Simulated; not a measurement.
## Hf2CF2 monolayer: phonon inputs changed

Which inputs matter for the phonons of Hf2CF2 monolayer, and which break the run?

Calculated with an electronic-structure code; DFT PBEsol, scalar-relativistic, plane waves, PAW; PAW set soft_1.

Most raw output is cut from this account.

## Step 1: Set-up

The cell holds 5 atoms: 1 C, 2 Hf and 2 F. Its edges and angles: a = 3.235 Å, b = 3.235 Å, c = 33.200 Å, α = 90.0°, β = 90.0°, γ = 120.0°. Vacuum lies along c.

## Step 2: Modes at Γ

The cell comes from relaxations at this level that are not shown. The zone centre comes first: it holds the modes that light can see, as far as symmetry allows. No field response is asked, since the mesh shows no gap.

Input file input.yaml:

```yaml
crystal:
  lattice:
    - [3.234635814, 0.0, 0.0]
    - [-1.617317907, 2.801276787, 0.0]
    - [0.0, 0.0, 33.2]
  atoms:
    - { symbol: C, position: [0.0, 0.0, 0.3012048193] }
    - { symbol: Hf, position: [0.3333333333, 0.6666666667, 0.3372488151] }
    - { symbol: Hf, position: [0.6666666667, 0.3333333333, 0.2651608235] }
    - { symbol: F, position: [0.6666666667, 0.3333333333, 0.3773774124] }
    - { symbol: F, position: [0.3333333333, 0.6666666667, 0.2250322262] }
  periodic: [true, true, false]
kpoints:
  mp_grid: { grid: [12, 12, 1] }
hamiltonian:
  xc: pbesol
  pseudopotentials: { kind: paw, paw: { folder: soft_1 }, xc_functional: pbe }
scf:
  occupations: { method: methfessel_paxton, width: 0.2 }
output:
  eigenvalues: true
phonons:
  method: dfpt
```

Run with:

```sh
$ dft run input.yaml --threads 4 --pin off --max-ram 16384MiB --backend cpu --events-out ev --progress --plain --runs-dir out
```

Run time: 2.9 min. Hardware: 4 threads of Arm Neoverse V2, shared host; peak memory 2 GiB.

Numbers from this step:

- gap on the k-mesh: 0 eV
- sum-rule residual before enforcement: 2.14e-5 eV/Å²
- point group: -3m
- area per atom: 1.812 Å²
- highest optical mode at the zone centre (no LO-TO term): 686.2 cm⁻¹
- lowest optical zone-centre mode: 133.6 cm⁻¹

Patterns of degenerate modes are one choice out of their space. The modes at Γ (shares of kinetic energy by element, %):

| mode | frequency (cm⁻¹) | symmetry | C % | Hf % | F % |
| --- | --- | --- | --- | --- | --- |
| 1 | 0.0 | acoustic | 3 | 88 | 9 |
| 2 | 0.0 | acoustic | 3 | 88 | 9 |
| 3 | 0.0 | acoustic | 3 | 88 | 9 |
| 4 | 133.6 | Eg | 0 | 95 | 5 |
| 5 | 133.6 | Eg | 0 | 95 | 5 |
| 6 | 188.7 | A1g | 0 | 87 | 13 |
| 7 | 210.3 | Eg | 0 | 5 | 95 |
| 8 | 210.3 | Eg | 0 | 5 | 95 |
| 9 | 223.2 | Eu | 0 | 9 | 91 |
| 10 | 223.2 | Eu | 0 | 9 | 91 |
| 11 | 396.0 | A2u | 1 | 9 | 90 |
| 12 | 396.2 | A1g | 0 | 13 | 87 |
| 13 | 617.3 | A2u | 96 | 4 | 0 |
| 14 | 686.2 | Eu | 97 | 3 | 0 |
| 15 | 686.2 | Eu | 97 | 3 | 0 |

Displacements in mode 4 (133.6 cm⁻¹), the largest set to 1:
```
C1   0.00  0.00  0.00
Hf2  0.38  1.00  0.00
Hf3 -0.38 -1.00  0.00
F4   0.26  0.67  0.00
F5  -0.26 -0.67  0.00
```

Displacements in mode 8 (210.3 cm⁻¹), the largest set to 1:
```
C1   0.00  0.00  0.00
Hf2  0.00 -0.07  0.00
Hf3  0.00  0.07  0.00
F4  -0.06  1.00  0.00
F5   0.06 -1.00  0.00
```

Before it was imposed, the acoustic sum rule was missed by 2.1e-5 eV/Å². Small misses are needed for a sound result but don't prove that mesh and cutoff are converged. The lowest optical mode is real, 134 cm⁻¹.

## Step 3: Phonons on a q mesh

Stability and thermal properties need the whole zone. Linear response on a 4×4×1 q mesh gives force constants as far as a supercell of that size would.

input.yaml: that of step 2 with these lines changed.

```diff
@@ -23 +23,10 @@
   method: dfpt
+  qmesh: [4, 4, 1]
+  temperatures: { t_max: 1000, t_step: 50 }
+  qpath:
+    path:
+      - [0.0, 0.0, 0.0]
+      - [0.5, 0.0, 0.0]
+      - [0.33333333, 0.33333333, 0.0]
+      - [0.0, 0.0, 0.0]
+    npoints: 10
```

It took 21 min on 4 threads; peak memory 3.9 GiB; 82 min of CPU time.

Numbers from this step:

- sum-rule residual before enforcement: 7.66e-6 eV/Å²
- lowest frequency on the path: -5.249 cm⁻¹
- highest frequency on the path or at a solved wavevector: 694.1 cm⁻¹
- lowest mode on the q mesh (acoustic modes at Γ apart): 50.67 cm⁻¹

Frequencies (cm⁻¹) solved at each irreducible wavevector; negative means imaginary. Frequencies by wavevector, by row:

| q in reciprocal lattice units | star | mode 1 | mode 2 | mode 3 | mode 4 | mode 13 | mode 14 | mode 15 |
| --- | --- | --- | --- | --- | --- | --- | --- | --- |
| 0 0 0 | 1 | 0 | 0 | 0 | 133.6 | 617.3 | 686.2 | 686.2 |
| 0 0.25 0 | 6 | 67.3 | 85.4 | 125.3 | 135.8 | 606.3 | 685.8 | 693.4 |
| 0 -0.5 0 | 3 | 50.7 | 128.5 | 136.4 | 138.8 | 613 | 648.6 | 679.9 |
| 0.25 0.25 0 | 6 | 119.3 | 135.3 | 136.5 | 144.3 | 608.8 | 660.7 | 674.6 |

Symmetry leaves 4 wavevectors to solve. The lowest mode among them, the acoustic zeros apart, lies at q = (0, -0.5, 0) and is real, 50.7 cm⁻¹. Between them the interpolated path dips to 5i cm⁻¹.

## Step 4: Test: finite displacements in a 5×5×3 supercell

The change under test: finite displacements in a 5×5×3 supercell. Against the base run the input also has a cap on SCF iterations.

This step: DFT PBEsol, scalar-relativistic, plane waves, PAW.

input.yaml: that of step 3 with these lines changed.

```diff
@@ -19,2 +19,3 @@
   occupations: { method: methfessel_paxton, width: 0.2 }
+  max_iter: 100
 output:
@@ -22,4 +23,4 @@
 phonons:
-  method: dfpt
-  qmesh: [4, 4, 1]
+  method: fd
+  supercell: [5, 5, 3]
   temperatures: { t_max: 1000, t_step: 50 }
```

The job ended after 0.02 s (4 threads; peak memory 0.033 GiB).

The program refused the input before any cycle.

The program's message: “Error: 2 input errors — fix all and re-run
  1. invalid value for `phonons.supercell`: axis 0: the count 5 must divide kpoints.mp_grid.grid dimension 12 — the displaced supercells solve the k-mesh fol …”

The fault put into the input: a supercell that doesn't divide the k mesh.

## Step 5: Test: Gaussian smearing 0.3 eV

The change under test: Gaussian smearing 0.3 eV. Smearing changes how the states near the Fermi level or the gap screen a displacement. Against the base run the input also has a 2×2×1 q mesh.

This step: DFT PBEsol, scalar-relativistic, plane waves, PAW; PAW set soft_1.

input.yaml: that of step 4 with these lines changed.

```diff
@@ -18,4 +18,3 @@
 scf:
-  occupations: { method: methfessel_paxton, width: 0.2 }
-  max_iter: 100
+  occupations: { method: gaussian, width: 0.3 }
 output:
@@ -23,4 +22,4 @@
 phonons:
-  method: fd
-  supercell: [5, 5, 3]
+  method: dfpt
+  qmesh: [2, 2, 1]
   temperatures: { t_max: 1000, t_step: 50 }
```

The job ended after 4.2 min (4 threads; peak memory 1.9 GiB).

The run was cut off at the time limit after its SCF cycle had converged; no result of it is taken.

The program's message: “Warning: r”

## Step 6: Test: a typed displacement of 0.03 Å

The change under test: a typed displacement of 0.03 Å. A short step drowns in force noise and a long one picks up anharmonic terms. Against the base run the input also has finite displacements, to which this key belongs, in place of linear response, in the unit cell.

input.yaml, the sections that differ from step 5:

```yaml
scf:
  occupations: { method: methfessel_paxton, width: 0.2 }
phonons:
  method: fd
  supercell: [1, 1, 1]
  amplitude: 0.03
# crystal, kpoints, hamiltonian, output: as in step 5
```

Run time: 91 s. Hardware: 4 threads; peak memory 0.92 GiB; 5.9 min of CPU time.

This step gave:

* sum-rule residual before enforcement: 0.02331 eV/Å²
* highest optical mode at the zone centre (no LO-TO term): 686.5 cm⁻¹
* lowest optical zone-centre mode: 133.7 cm⁻¹

Patterns of degenerate modes are one choice out of their space. Modes at Γ, with each element's share of the kinetic energy:

| mode | frequency (cm⁻¹) | symmetry | C % | Hf % | F % |
| --- | --- | --- | --- | --- | --- |
| 1 | 0.0 | acoustic | 3 | 88 | 9 |
| 2 | 0.0 | acoustic | 3 | 88 | 9 |
| 3 | 0.0 | acoustic | 3 | 88 | 9 |
| 4 | 133.7 | Eg | 0 | 95 | 5 |
| 5 | 133.7 | Eg | 0 | 95 | 5 |
| 6 | 188.7 | A1g | 0 | 87 | 13 |
| 7 | 210.9 | Eg | 0 | 5 | 95 |
| 8 | 210.9 | Eg | 0 | 5 | 95 |
| 9 | 223.8 | Eu | 0 | 9 | 91 |
| 10 | 223.8 | Eu | 0 | 9 | 91 |
| 11 | 396.3 | A2u | 1 | 9 | 90 |
| 12 | 396.6 | A1g | 0 | 13 | 87 |
| 13 | 617.6 | A2u | 96 | 4 | 0 |
| 14 | 686.5 | Eu | 97 | 3 | 0 |
| 15 | 686.5 | Eu | 97 | 3 | 0 |

With finite displacements and a typed displacement of 0.03 Å in place of linear response, the modes at Γ move by up to 0.6 cm⁻¹.

## Step 7: Summary of results

```
highest optical mode at the zone centre (no LO-TO term), base                           : 686 cm⁻¹
lowest optical zone-centre mode, base                                                   : 134 cm⁻¹
highest optical mode at the zone centre (no LO-TO term), a typed displacement of 0.03 Å : 687 cm⁻¹
lowest optical zone-centre mode, a typed displacement of 0.03 Å                         : 134 cm⁻¹
```

In words: With finite displacements in a 5×5×3 supercell the run was refused at the start: a supercell that doesn't divide the k mesh. With Gaussian smearing 0.3 eV the run was stopped at its time limit after 254 s, which says nothing on the setting. With finite displacements and a typed displacement of 0.03 Å in place of linear response, the modes at Γ move by up to 0.6 cm⁻¹. With no gap, or one that is small against the smearing, the frequencies hang on the k mesh and the smearing, most of all near Kohn anomalies. In a sheet or slab the interpolated bending branch near Γ is rough, since the rotational sum rule isn't imposed. Spin-orbit coupling is left out, which can matter for the heavy elements here. The PAW files were made for PBE and serve the other functionals too. A phonon run warned that its eigensolver left some bands unconverged in a pass. The starting cell was built on a prototype and not taken from a measurement. These are harmonic frequencies at zero temperature: anharmonic shifts, linewidths and thermal expansion are left out.

[Logs are printed without paths, hosts, clocks, repeated set-up lines and the standing remarks that a program may print on its own settings, such as how far it seeks lower states.]

[Hosts, paths, dates, database ids (printed as entryN), source tags and the programs' standing remarks are cut or masked in the printed files.]
